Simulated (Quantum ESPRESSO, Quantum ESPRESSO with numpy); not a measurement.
# LuSb (invented, zincblende type): |S| of electrons against n = N_ionised, fitted and tested on a withheld row

System: LuSb (invented, zincblende type), 1 Lu and 1 Sb in the cell, space group F-43m. Cell as run: a = 4.772, b = 4.772, c = 4.772 Å, angles 60.0, 60.0, 60.0°, 2 atoms. From the study “LuSb (invented, zincblende type): polar coupling, polarons and model mobilities”.

Method: DFT PBEsol, scalar-relativistic, plane waves, PseudoDojo stringent norm-conserving pseudopotentials (Quantum ESPRESSO 7.5). Settings shared by all rows: cutoff 100 Ry, fixed occupations. The relaxation-time mobilities include in-scattering, computed again from the inputs after a first pass without it. The continuum model cannot tell whether a carrier traps itself on a few atoms, as holes do in many halides and oxides. Two models stand side by side: the polaron model dresses the carrier and counts polar modes alone, while the relaxation-time model keeps the bare mass and adds acoustic and impurity scattering, so their mobilities need not agree. Hellwarth's formula also reads low where kT is well under the phonon energy, by about 3kT/2ħω. These are closed-form models on parabolic, isotropic bands, good for trends.

Parabolic valleys; elastic rates added, polar scattering with in-scattering (Rode's ladder).

Computed values, one withheld:

```tsv
n = N_ionised (cm⁻³)	|S| of electrons (μV/K)
1.000e15	1206
1.000e16	1008
1.000e17	813
1.000e18	627
1.000e19	442
1.000e20	?
```

Choose a law, fit it, and give the withheld |S| of electrons (n = N_ionised = 1.000e20 cm⁻³).

**Law.** For a non-degenerate semiconductor the Seebeck coefficient moves by (k/e) ln 10 = 198 μV/K for each decade of carriers, a straight line in log10 n. Only rows with |S| over 200 μV/K (a picked bound, near the onset of degeneracy) and past any maximum of |S| are used. In symbols, S = c0 + c1 log10 n, with |S| of electrons in μV/K.

**Fit.** Least squares on 5 rows: the means are 17 for log10 n and 819.2 for the value; the sums about the means are Sxx = 10 and Sxy = -1909. So c1 = Sxy/Sxx = -190.9 and c0 = 819.2 − c1 × 17 = 4064.5.

```tsv
n = N_ionised (cm⁻³)	log10 n	computed	fit	computed − fit
1.000e15	15	1206	1201.0	5.0
1.000e16	16	1008	1010.1	-2.1
1.000e17	17	813	819.2	-6.2
1.000e18	18	627	628.3	-1.3
1.000e19	19	442	437.4	4.6
```

The slope is -191 μV/K a decade, 96 % of the non-degenerate 198.

**Prediction.** At n = N_ionised = 1.000e20 cm⁻³, log10 n = 20, so the law predicts 246.5 μV/K. The computed value is 239 μV/K, 7.5 below the prediction. The row lies beyond the fitted rows, so this is an extrapolation. The miss is 1.8 times the rms residual of the fit, 4.3.

Measured cost of this study's runs, whether or not they are used above (PBEsol, LuSb, 2 atoms, cutoff 100 Ry), on shared hosts:

| program | run | k-mesh | dense mesh | hardware | runs | wall time |
| --- | --- | --- | --- | --- | --- | --- |
| Quantum ESPRESSO's pw.x | SCF | 4×4×4 | – | 4 MPI ranks of Arm Neoverse V1 | 1 | 19 s |
| Quantum ESPRESSO's pw.x | cell relaxation | 6×6×6 | – | 4 MPI ranks of Arm Neoverse V1 | 1 | 6 min |
| Quantum ESPRESSO's pw.x | SCF | 6×6×6 | – | 4 MPI ranks of Arm Neoverse V1 | 5 | 21 to 46 s each |
| Quantum ESPRESSO's pw.x | states at fixed density | 18×18×18 | 18×18×18 | 4 MPI ranks of Arm Neoverse V1 | 1 | 2 min |
| Quantum ESPRESSO's pw.x | bands at fixed density | – | – | 4 MPI ranks of Arm Neoverse V1 | 8 | 4.3 to 60 s each |
| Quantum ESPRESSO's pw.x | relaxation of atoms | 6×6×6 | – | 4 MPI ranks of Arm Neoverse V1 | 2 | 3.4 to 3.6 min each |
| Quantum ESPRESSO's ph.x | phonons by linear response | 6×6×6 | – | 4 MPI ranks of Arm Neoverse V1 | 1 | 16 min |
| Quantum ESPRESSO's dynmat.x | zone-centre modes, IR and Raman | 6×6×6 | – | 1 thread of Arm Neoverse V1 | 2 | 0.45 to 0.46 s each |

Each time is that of one step. Some steps read the files of earlier runs, which need not all be listed here.

[Launcher and loader lines and one remark on files are left out of these logs.]

[Logs are printed without paths, hosts, clocks, repeated set-up lines and the standing remarks that a program may print on its own settings, such as how far it seeks lower states.]

[Hosts, paths, dates, database ids (printed as entryN), source tags and the programs' standing remarks are cut or masked in the printed files.]
